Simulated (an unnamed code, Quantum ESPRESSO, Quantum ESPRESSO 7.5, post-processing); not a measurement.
## 2H-CrTe2, layer by layer

Aim: screening, gap and ionisation potential of 2H-CrTe2 against the number of layers.

Main program and level: Quantum ESPRESSO 7.5; plane-wave DFT, PBE, GBRV ultrasoft pseudopotentials (geometry by the unnamed code with PAW datasets; geometry under PBE and PBE-D3(BJ)).

Most raw output is cut from this account.

## (1) Set-up

The cell holds 3 atoms: 2 Te and 1 Cr. Its edges and angles: a = 3.690 Å, b = 3.690 Å, c = 20.155 Å, α = 90.0°, β = 90.0°, γ = 120.0°. It derives from CrTe2. Vacuum lies along c.

As a file:

```cif
data_structure
_symmetry_space_group_name_H-M 'P 1'
_symmetry_Int_Tables_number 1
_cell_length_a 3.6900
_cell_length_b 3.6900
_cell_length_c 20.1554
_cell_angle_alpha 90.000
_cell_angle_beta 90.000
_cell_angle_gamma 120.000
_cell_volume 237.67
loop_
_atom_site_label
_atom_site_type_symbol
_atom_site_fract_x
_atom_site_fract_y
_atom_site_fract_z
_atom_site_occupancy
Te1 Te 0.33333 0.66667 0.42172 1
Cr2 Cr 0.00000 0.00000 0.50000 1
Te3 Te 0.33333 0.66667 0.57828 1
```

This sheet is a model structure: its symmetry is held, and its stability is not tested here.

This run has no spin polarisation, although Cr can carry a moment. A spin-polarised state was not tried and may lie lower.

## (2) Geometry from the unnamed code, 1 layer

The geometry comes first, from a plane-wave PAW code, so that the later runs on this slab share one structure.

input.yaml

```yaml
crystal:
  lattice:
    - [3.69, 0.0, 0.0]
    - [-1.845, 3.19563374, 0.0]
    - [0.0, 0.0, 20.1553769981]
  atoms:
    - { symbol: Te, position: [0.3333333333, 0.6666666667, 0.4217236919] }
    - { symbol: Cr, position: [0.0, 0.0, 0.5] }
    - { symbol: Te, position: [0.3333333333, 0.6666666667, 0.5782763081] }
kpoints:
  mp_grid: { grid: [12, 12, 1] }
hamiltonian:
  xc: pbe
scf:
  occupations: { method: fermi_dirac, width: 0.05 }
  convergence: { dr2_threshold: 1.0e-08 }
efield:
  axis: 3
  dipole_correction: true
  ramp_position: 0.97
  ramp_width: 0.04
relax:
  f_tol: 0.01
  cell: { fix: [c, alpha, beta] }
output:
  write_potential: true
  write_density: true
  volumetric_format: npy
```

On the command line:

```console
$ dft run input.yaml --threads 4 --pin off --max-ram 16384MiB --backend cpu --events-out ev --progress --plain --runs-dir out
```

Elapsed: 23 s, on 4 threads of Arm Neoverse V1, shared host; peak memory 0.56 GiB; 81 s of CPU time.

Step by step:

```tsv
step	energy less that of the first step (eV)	largest force component (eV/Å)	pressure (GPa)	volume (Å³)
1	0.0000	0.9277	-0.43	237.67
2	-0.1149	0.9997	-2.18	224.52
3	-0.2472	0.3033	-0.90	218.42
4	-0.2711	0.0861	0.17	210.97
5	-0.2718	0.0057	-0.01	211.64
6*	-0.2702	0.0052	-0.01	211.64
```

Relaxation steps marked * repeat the geometry before them on a plane-wave basis chosen anew for their cell, so energy and pressure can jump there.

```tsv
cell as run	before	after	change
a (Å)	3.690	3.482	-5.6 %
b (Å)	3.690	3.482	-5.6 %
```

The atoms that moved most (Å, along periodic axes as changes of fractional coordinates times the final cell, across vacuum about the mean position):

```tsv
atom	dx	dy	dz	length
Te1	0.000	0.000	-0.130	0.130
Te3	0.000	0.000	0.130	0.130
```

Final coordinates:

```xyz
3
Lattice="3.4820 0.0000 0.0000 -1.7410 3.0155 0.0000 0.0000 0.0000 20.1554" Properties=species:S:1:pos:R:3
Te    0.0000    2.0104    8.3702
Cr    0.0000    0.0000   10.0777
Te    0.0000    2.0104   11.7852
```

Numbers from this step:

* free energy: -17337.8936 eV
* energy at zero smearing: -17337.8935 eV
* Fermi energy: 0.9920 eV
* gap by band count: 0.5288 eV
* symmetry operations: 6
* dipole along the normal: 2.23e-5 e·Å
* vacuum level at the upper face over a Fermi level inside the gap: 4.552 eV
* vacuum level at the lower face over a Fermi level inside the gap: 4.553 eV

## (3) Ground state, 1 layer: no field

The zero-field run is the reference. tefield and dipfield are on already, so that all runs share k-points and boundary.

Level of this step: plane-wave DFT, PBE, GBRV ultrasoft pseudopotentials (Quantum ESPRESSO 7.5).

n1.f0.in

```
&control
  prefix = 'n1.f0'
  outdir = './out'
  pseudo_dir = './pseudo'
  calculation = 'scf'
  tprnfor = .true.
  tefield = .true.
  dipfield = .true.
/
&system
  ibrav = 0
  nat = 3
  ntyp = 2
  ecutwfc = 40
  ecutrho = 200
  occupations = 'smearing'
  smearing = 'fd'
  degauss = 0.004
  edir = 3
  emaxpos = 0.97
  eopreg = 0.04
  eamp = 0.0
  nbnd = 17
/
&electrons
  conv_thr = 1e-09
  mixing_beta = 0.4
  electron_maxstep = 120
  mixing_mode = 'plain'
/
ATOMIC_SPECIES
  Te  127.6000  te_pbe_v1.uspp.F.UPF
  Cr  51.9961  cr_pbe_v1.5.uspp.F.UPF
CELL_PARAMETERS angstrom
  3.48203829269753 -0.00000000000000 -0.00000000000000
  -1.74101914634877 3.01553361842626 0.00000000000000
  -0.00000000000000 0.00000000000000 20.15537699810000
ATOMIC_POSITIONS crystal
  Te  0.333333333333 0.666666666667 0.415283855505
  Cr  0.000000000000 -0.000000000000 0.500000010347
  Te  0.333333333333 0.666666666667 0.584716134148
K_POINTS automatic
  12 12 1 0 0 0
```

On the command line:

```console
$ OMP_NUM_THREADS=1 mpirun -n 4 pw.x -nk 4 -in n1.f0.in > n1.f0.out
```

Read from the output:

- free energy: -3108.9434 eV
- energy at zero smearing: -3108.9431 eV
- Fermi energy: 0.1407 eV
- dipole along the normal: 0 e·Å
- valence top, on the run's zero: -0.1182 eV
- conduction bottom, on the run's zero: 0.3979 eV
- gap by band count: 0.5161 eV

The run needed 16 iterations to bring the estimated error under 1e-09 Ry; the largest force on any atom, held or free, is 0.11 eV/Å.

## (4) Electrostatic potential, 1 layer

The vacuum level is read from the electrostatic potential (plot_num = 11), averaged over planes.

n1.f0.pot.in

```
&inputpp
  prefix = 'n1.f0'
  outdir = './out'
  filplot = 'n1.f0.pot.dat'
  plot_num = 11
/
```

On the command line:

```console
$ OMP_NUM_THREADS=1 mpirun -n 4 pp.x -in n1.f0.pot.in > n1.f0.pot.out
```

Read from the output:

| Property | Result |
| --- | --- |
| slope of the potential above | 1.11e-4 eV/Å |
| upper vacuum line continued to the top atoms, over the valence top | 4.797 eV |
| slope of the potential below | -8.44e-5 eV/Å |
| lower vacuum line continued to the bottom atoms, over the valence top | 4.797 eV |
| vacuum level at the upper face over the valence top of the mesh | 4.798 eV |
| vacuum level at the lower face over the valence top of the mesh | 4.798 eV |

Electrostatic potential energy of an electron, with the sawtooth; zero at the highest filled level of the SCF mesh. Potential energy, planar mean against z:

```tsv
z (Å)	potential energy, planar mean (eV)
0.0	4.80
0.5	4.80
1.0	4.80
1.5	4.80
2.0	4.80
2.5	4.80
3.0	4.80
3.5	4.80
4.0	4.80
4.5	4.80
5.0	4.79
5.5	4.77
6.0	4.70
6.5	4.41
7.0	3.25
7.5	0.806
8.0	15.1
8.5	21.2
9.0	4.60
9.5	-5.28
10.0	-13.5
10.5	-7.90
11.0	-0.358
11.5	17.6
12.0	19.6
12.5	3.46
13.0	2.45
13.5	4.20
14.0	4.65
14.5	4.76
15.0	4.79
15.5	4.80
16.0	4.80
16.5	4.80
17.0	4.80
17.5	4.80
18.0	4.80
18.5	4.80
19.0	4.80
19.5	4.80
20.0	4.80
```

## (5) SCF with pw.x, 1 layer: field 0.1 V/Å

eamp is the field in Hartree atomic units (1 a.u. = 51.42 V/Å). With dipfield on, it is the field in the vacuum beside an isolated sheet. The run starts from the density of the one before.

n1.f1.in is the input of step 3 with these lines changed:

```diff
@@ -1,3 +1,3 @@
 &control
-  prefix = 'n1.f0'
+  prefix = 'n1.f1'
   outdir = './out'
@@ -21,3 +21,3 @@
   eopreg = 0.04
-  eamp = 0.0
+  eamp = 0.00194469
   nbnd = 17
@@ -29,2 +29,3 @@
   mixing_mode = 'plain'
+  startingpot = 'file'
 /
```

On the command line:

```console
$ cp -r out/n1.f0.save out/n1.f1.save
$ OMP_NUM_THREADS=1 mpirun -n 4 pw.x -nk 4 -in n1.f1.in > n1.f1.out
```

This step gave:

* free energy: -3108.9452 eV
* energy at zero smearing: -3108.9449 eV
* Fermi energy: 0.1541 eV
* dipole along the normal: 0.03591 e·Å
* valence top, on the run's zero: -0.1048 eV
* conduction bottom, on the run's zero: 0.4113 eV

## (6) Electrostatic potential, 1 layer

n1.f1.pot.in

```
&inputpp
  prefix = 'n1.f1'
  outdir = './out'
  filplot = 'n1.f1.pot.dat'
  plot_num = 11
/
```

On the command line:

```console
$ OMP_NUM_THREADS=1 mpirun -n 4 pp.x -in n1.f1.pot.in > n1.f1.pot.out
```

This step gave:

| Quantity | Value |
| --- | --- |
| slope of the potential above | 0.1001 eV/Å |
| upper vacuum line continued to the top atoms, over the valence top | 4.660 eV |
| slope of the potential below | 0.09990 eV/Å |
| lower vacuum line continued to the bottom atoms, over the valence top | 4.937 eV |

The slope in the vacuum is 0.100 eV/Å for an applied 0.10 V/Å, as it should be.

## (7) Band structure, 1 layer: no field

A bands run reads the converged density and follows the path given under K_POINTS.

n1.f0.bands.in is the input of step 5 with these lines changed:

```diff
@@ -1,7 +1,6 @@
 &control
-  prefix = 'n1.f1'
+  prefix = 'n1.f0.bands'
   outdir = './out'
   pseudo_dir = './pseudo'
-  calculation = 'scf'
-  tprnfor = .true.
+  calculation = 'bands'
   tefield = .true.
@@ -21,3 +20,3 @@
   eopreg = 0.04
-  eamp = 0.00194469
+  eamp = 0.0
   nbnd = 17
@@ -25,7 +24,6 @@
 &electrons
-  conv_thr = 1e-09
+  conv_thr = 1e-07
   mixing_beta = 0.4
   electron_maxstep = 120
-  mixing_mode = 'plain'
-  startingpot = 'file'
+  mixing_mode = 'local-TF'
 /
@@ -42,3 +40,7 @@
   Te  0.333333333333 0.666666666667 0.584716134148
-K_POINTS automatic
-  12 12 1 0 0 0
+K_POINTS crystal_b
+4
+  0.0000000000 0.0000000000 0.0000000000 12
+  0.5000000000 0.0000000000 0.0000000000 12
+  0.3333333333 0.3333333333 0.0000000000 12
+  0.0000000000 0.0000000000 0.0000000000 1
```

On the command line:

```console
$ cp -r out/n1.f0.save out/n1.f0.bands.save
$ cp out/n1.f0.xml out/n1.f0.bands.xml
$ OMP_NUM_THREADS=1 mpirun -n 4 pw.x -nk 4 -in n1.f0.bands.in > n1.f0.bands.out
```

Numbers from this step:

* dipole along the normal: 0 e·Å
* valence top, on the run's zero: -0.1182 eV
* conduction bottom, on the run's zero: 0.3980 eV

Band numbers count within the set of bands kept for display. The electronic bands at the labelled points (eV, zero at the highest filled level of the SCF mesh; v1 is the highest filled band, c1 the lowest empty one):

```tsv
point	v4	v3	v2	v1	c1	c2	c3	c4
Γ	-1.25	-0.66	-0.66	-0.27	3.06	3.06	3.06	3.06
halfway	-1.29	-1.20	-0.92	-0.50	1.04	1.58	1.70	2.95
M	-1.81	-1.30	-0.68	-0.49	0.75	0.89	2.59	2.85
halfway	-2.47	-2.35	-1.27	-0.17	0.68	1.09	1.68	2.76
K	-3.35	-2.90	-1.29	0.00	0.52	1.21	1.42	2.97
halfway	-2.01	-1.44	-0.89	-0.39	0.95	1.15	1.39	2.59
Γ	-1.25	-0.66	-0.66	-0.27	3.06	3.06	3.06	3.06
```

Along this path the valence top lies at K and the conduction bottom at K.

## (8) Polarisability from the dipole between 0 and 0.1 V/A, 1 layer

Numbers from this step:

```
change of slope in the vacuum : 0.09998 eV/Å
polarisability a cell         : 5.172 Å³
sheet polarisability 4πα/A    : 6.190 Å
```

The change of the potential energy, second field less first by z:

z (Å), change of the potential energy, second field less first (eV) and a bar from the least value:
```
        0     -0.348 ######
        1     -0.597 
        2     -0.497 ###
        3     -0.397 #####
        4     -0.297 ########
        5     -0.198 ##########
        6     -0.103 #############
        7     -0.031 ##############
        8     -0.007 ###############
        9     -0.003 ###############
       10      0.000 ###############
       11      0.003 ###############
       12      0.006 ###############
       13      0.025 ################
       14      0.091 #################
       15      0.185 ####################
       16      0.284 ######################
       17      0.384 #########################
       18      0.484 ###########################
       19      0.584 ##############################
       20     -0.094 #############
```

## (9) Relaxation with the unnamed code, 2 layers

Level of this step: plane-wave DFT, PBE-D3(BJ), unnamed-code PAW (unnamed code).

System of this step: 2H-CrTe2, 2 layers, AA' stacking. The cell holds 6 atoms: 4 Te and 2 Cr. Cell: a = 3.690 Å, b = 3.690 Å, c = 26.611 Å, α = 90.0°, β = 90.0°, γ = 120.0°. It derives from CrTe2. Vacuum lies along c.

input.yaml, the sections that differ from step 2:

```yaml
crystal:
  lattice:
    - [3.69, 0.0, 0.0]
    - [-1.845, 3.19563374, 0.0]
    - [0.0, 0.0, 26.6107539962]
  atoms:
    - { symbol: Te, position: [0.3333333333, 0.6666666667, 0.3194197354] }
    - { symbol: Cr, position: [0.0, 0.0, 0.378707364] }
    - { symbol: Te, position: [0.3333333333, 0.6666666667, 0.4379949925] }
    - { symbol: Te, position: [0.0, 0.0, 0.5620050075] }
    - { symbol: Cr, position: [0.3333333333, 0.6666666667, 0.621292636] }
    - { symbol: Te, position: [0.0, 0.0, 0.6805802646] }
hamiltonian:
  xc: pbe
  dispersion: d3bj
# kpoints, scf, efield, relax, output: as in step 2
```

On the command line:

```console
$ dft run input.yaml --threads 4 --pin off --max-ram 16384MiB --backend cpu --events-out ev --progress --plain --runs-dir out
```

Wall time 2.2 min (4 threads); peak memory 0.83 GiB; 8.3 min of CPU time.

The steps of the relaxation:

```tsv
step	energy less that of the first step (eV)	largest force component (eV/Å)	pressure (GPa)	volume (Å³)
1	0.0000	0.7460	-1.83	313.79
2	-0.5080	0.9537	-2.58	283.85
3	-0.6496	0.5471	-1.26	278.65
4	-0.5395	2.6337	16.75	278.03
5	-0.6671	0.2984	-0.98	280.84
6	-0.5333	2.6659	17.09	277.94
7	-0.6707	0.1746	-0.64	281.27
8	-0.6392	1.1910	7.55	279.13
9	-0.6727	0.1048	-0.20	281.33
10	-0.6736	0.0980	0.23	281.01
11	-0.6737	0.0817	0.19	280.93
12	-0.6741	0.0374	0.06	280.90
13	-0.6742	0.0017	-0.01	280.88
14*	-0.6711	0.0014	-0.01	280.88
```

Relaxation steps marked * repeat the geometry before them on a plane-wave basis chosen anew for their cell, so energy and pressure can jump there. Relaxation steps 4, 6, 8 were tried and not accepted.

Forces are held to the 6 operations that the run works with; a distortion that breaks them can't arise in this run.

```tsv
cell as run	before	after	change
a (Å)	3.690	3.491	-5.4 %
b (Å)	3.690	3.491	-5.4 %
```

The atoms that moved most (Å, along periodic axes as changes of fractional coordinates times the final cell, across vacuum about the mean position):

```tsv
atom	dx	dy	dz	length
Te6	0.000	0.000	0.232	0.232
Te1	0.000	0.000	-0.232	0.232
Cr2	0.000	0.000	-0.098	0.098
Cr5	0.000	0.000	0.098	0.098
Te4	0.000	0.000	-0.035	0.035
Te3	0.000	0.000	0.035	0.035
```

Final coordinates:

```xyz
6
Lattice="3.4911 0.0000 0.0000 -1.7456 3.0234 0.0000 0.0000 0.0000 26.6108" Properties=species:S:1:pos:R:3
Te    0.0000    2.0156    8.2682
Cr    0.0000    0.0000    9.9795
Te    0.0000    2.0156   11.6902
Te    0.0000    0.0000   14.9205
Cr    0.0000    2.0156   16.6312
Te    0.0000    0.0000   18.3426
```

This step gave:

```
free energy                                                      : -34678.6274 eV
energy at zero smearing                                          : -34678.6263 eV
smearing term TS                                                 : 0.002143 eV
Fermi energy                                                     : 3.885 eV
gap by band count                                                : 0.2868 eV
dipole along the normal                                          : 2.13e-6 e·Å
vacuum level at the upper face over a Fermi level inside the gap : 4.474 eV
vacuum level at the lower face over a Fermi level inside the gap : 4.474 eV
```

## (10) Self-consistent run, 2 layers: no field

Level of this step: plane-wave DFT, PBE, GBRV ultrasoft pseudopotentials (Quantum ESPRESSO 7.5).

n2.f0.in

```
&control
  prefix = 'n2.f0'
  outdir = './out'
  pseudo_dir = './pseudo'
  calculation = 'scf'
  tprnfor = .true.
  tefield = .true.
  dipfield = .true.
/
&system
  ibrav = 0
  nat = 6
  ntyp = 2
  ecutwfc = 40
  ecutrho = 200
  occupations = 'smearing'
  smearing = 'fd'
  degauss = 0.004
  edir = 3
  emaxpos = 0.97
  eopreg = 0.04
  eamp = 0.0
  nbnd = 30
/
&electrons
  conv_thr = 1e-09
  mixing_beta = 0.4
  electron_maxstep = 120
  mixing_mode = 'plain'
/
ATOMIC_SPECIES
  Te  127.6000  te_pbe_v1.uspp.F.UPF
  Cr  51.9961  cr_pbe_v1.5.uspp.F.UPF
CELL_PARAMETERS angstrom
  3.49114354740235 0.00000000000000 0.00000000000000
  -1.74557177370117 3.02341900030856 -0.00000000000000
  0.00000000000000 0.00000000000000 26.61075399620000
ATOMIC_POSITIONS crystal
  Te  0.333333333333 0.666666666667 0.310707370263
  Cr  -0.000000000000 -0.000000000000 0.375017988046
  Te  0.333333333333 0.666666666667 0.439304119422
  Te  -0.000000000000 -0.000000000000 0.560695878710
  Cr  0.333333333333 0.666666666667 0.624981997737
  Te  -0.000000000000 -0.000000000000 0.689292645821
K_POINTS automatic
  12 12 1 0 0 0
```

On the command line:

```console
$ OMP_NUM_THREADS=1 mpirun -n 4 pw.x -nk 4 -in n2.f0.in > n2.f0.out
```

This step gave:

| Property | Result |
| --- | --- |
| free energy | -6217.8487 eV |
| energy at zero smearing | -6217.8469 eV |
| Fermi energy | 2.590 eV |
| dipole along the normal | -2.08e-5 e·Å |
| valence top, on the run's zero | 2.490 eV |
| conduction bottom, on the run's zero | 2.759 eV |
| gap by band count | 0.2689 eV |

## (11) Potential by pp.x, 2 layers

n2.f0.pot.in

```
&inputpp
  prefix = 'n2.f0'
  outdir = './out'
  filplot = 'n2.f0.pot.dat'
  plot_num = 11
/
```

On the command line:

```console
$ OMP_NUM_THREADS=1 mpirun -n 4 pp.x -in n2.f0.pot.in > n2.f0.pot.out
```

Numbers from this step:

| Item | Value |
| --- | --- |
| slope of the potential above | 1.36e-4 eV/Å |
| upper vacuum line continued to the top atoms, over the valence top | 4.565 eV |
| slope of the potential below | -9.17e-5 eV/Å |
| lower vacuum line continued to the bottom atoms, over the valence top | 4.565 eV |
| vacuum level at the upper face over the valence top of the mesh | 4.566 eV |
| vacuum level at the lower face over the valence top of the mesh | 4.565 eV |

## (12) Ground state, 2 layers: field 0.1 V/Å

n2.f1.in is the input of step 10 with these lines changed:

```diff
@@ -1,3 +1,3 @@
 &control
-  prefix = 'n2.f0'
+  prefix = 'n2.f1'
   outdir = './out'
@@ -21,3 +21,3 @@
   eopreg = 0.04
-  eamp = 0.0
+  eamp = 0.00194469
   nbnd = 30
@@ -29,2 +29,3 @@
   mixing_mode = 'plain'
+  startingpot = 'file'
 /
```

On the command line:

```console
$ cp -r out/n2.f0.save out/n2.f1.save
$ OMP_NUM_THREADS=1 mpirun -n 4 pw.x -nk 4 -in n2.f1.in > n2.f1.out
```

Numbers from this step:

| Item | Value |
| --- | --- |
| free energy | -6217.8523 eV |
| energy at zero smearing | -6217.8505 eV |
| Fermi energy | 2.603 eV |
| dipole along the normal | 0.07297 e·Å |
| valence top, on the run's zero | 2.504 eV |
| conduction bottom, on the run's zero | 2.755 eV |
| gap by band count | 0.2516 eV |

## (13) Electrostatic potential, 2 layers

n2.f1.pot.in

```
&inputpp
  prefix = 'n2.f1'
  outdir = './out'
  filplot = 'n2.f1.pot.dat'
  plot_num = 11
/
```

On the command line:

```console
$ OMP_NUM_THREADS=1 mpirun -n 4 pp.x -in n2.f1.pot.in > n2.f1.pot.out
```

Read from the output:

| Item | Value |
| --- | --- |
| slope of the potential above | 0.1001 eV/Å |
| upper vacuum line continued to the top atoms, over the valence top | 4.444 eV |
| slope of the potential below | 0.09989 eV/Å |
| lower vacuum line continued to the bottom atoms, over the valence top | 4.687 eV |

The slope in the vacuum is 0.100 eV/Å for an applied 0.10 V/Å, as it should be.

## (14) Bands along a path, 2 layers: no field

n2.f0.bands.in is the input of step 12 with these lines changed:

```diff
@@ -1,7 +1,6 @@
 &control
-  prefix = 'n2.f1'
+  prefix = 'n2.f0.bands'
   outdir = './out'
   pseudo_dir = './pseudo'
-  calculation = 'scf'
-  tprnfor = .true.
+  calculation = 'bands'
   tefield = .true.
@@ -21,3 +20,3 @@
   eopreg = 0.04
-  eamp = 0.00194469
+  eamp = 0.0
   nbnd = 30
@@ -25,7 +24,6 @@
 &electrons
-  conv_thr = 1e-09
+  conv_thr = 1e-07
   mixing_beta = 0.4
   electron_maxstep = 120
-  mixing_mode = 'plain'
-  startingpot = 'file'
+  mixing_mode = 'local-TF'
 /
@@ -45,3 +43,7 @@
   Te  -0.000000000000 -0.000000000000 0.689292645821
-K_POINTS automatic
-  12 12 1 0 0 0
+K_POINTS crystal_b
+4
+  0.0000000000 0.0000000000 0.0000000000 12
+  0.5000000000 0.0000000000 0.0000000000 12
+  0.3333333333 0.3333333333 0.0000000000 12
+  0.0000000000 0.0000000000 0.0000000000 1
```

On the command line:

```console
$ cp -r out/n2.f0.save out/n2.f0.bands.save
$ cp out/n2.f0.xml out/n2.f0.bands.xml
$ OMP_NUM_THREADS=1 mpirun -n 4 pw.x -nk 4 -in n2.f0.bands.in > n2.f0.bands.out
```

Numbers from this step:

| Property | Result |
| --- | --- |
| dipole along the normal | -2.08e-5 e·Å |
| valence top, on the run's zero | 2.489 eV |
| conduction bottom, on the run's zero | 2.758 eV |
| gap by band count | 0.2687 eV |

Band numbers count within the set of bands kept for display. The electronic bands at the labelled points (eV, zero at the highest filled level of the SCF mesh; v1 is the highest filled band, c1 the lowest empty one):

```tsv
point	v4	v3	v2	v1	c1	c2	c3	c4
Γ	-0.90	-0.90	-0.58	0.00	2.60	2.60	2.77	2.77
halfway	-1.14	-1.09	-0.76	-0.70	0.75	0.91	1.24	1.32
M	-0.97	-0.87	-0.84	-0.68	0.47	0.52	0.60	0.67
halfway	-1.56	-1.52	-0.48	-0.37	0.42	0.45	0.78	0.84
K	-1.54	-1.54	-0.30	-0.22	0.27	0.27	0.73	1.13
halfway	-1.25	-0.98	-0.64	-0.62	0.56	0.81	0.85	0.94
Γ	-0.90	-0.90	-0.58	0.00	2.60	2.60	2.77	2.78
```

Along this path the valence top lies at Γ and the conduction bottom at K.

[end of part 1 of 2]

[Logs are printed without paths, hosts, clocks, repeated set-up lines and the standing remarks that a program may print on its own settings, such as how far it seeks lower states.]

[Hosts, paths, dates, database ids (printed as entryN), source tags and the programs' standing remarks are cut or masked in the printed files.]

[Maps of the electrostatic potential energy from the unnamed code leave out the sawtooth potential of an applied field or a dipole correction, so their vacuum need not be flat; planar profiles and work functions include it.]
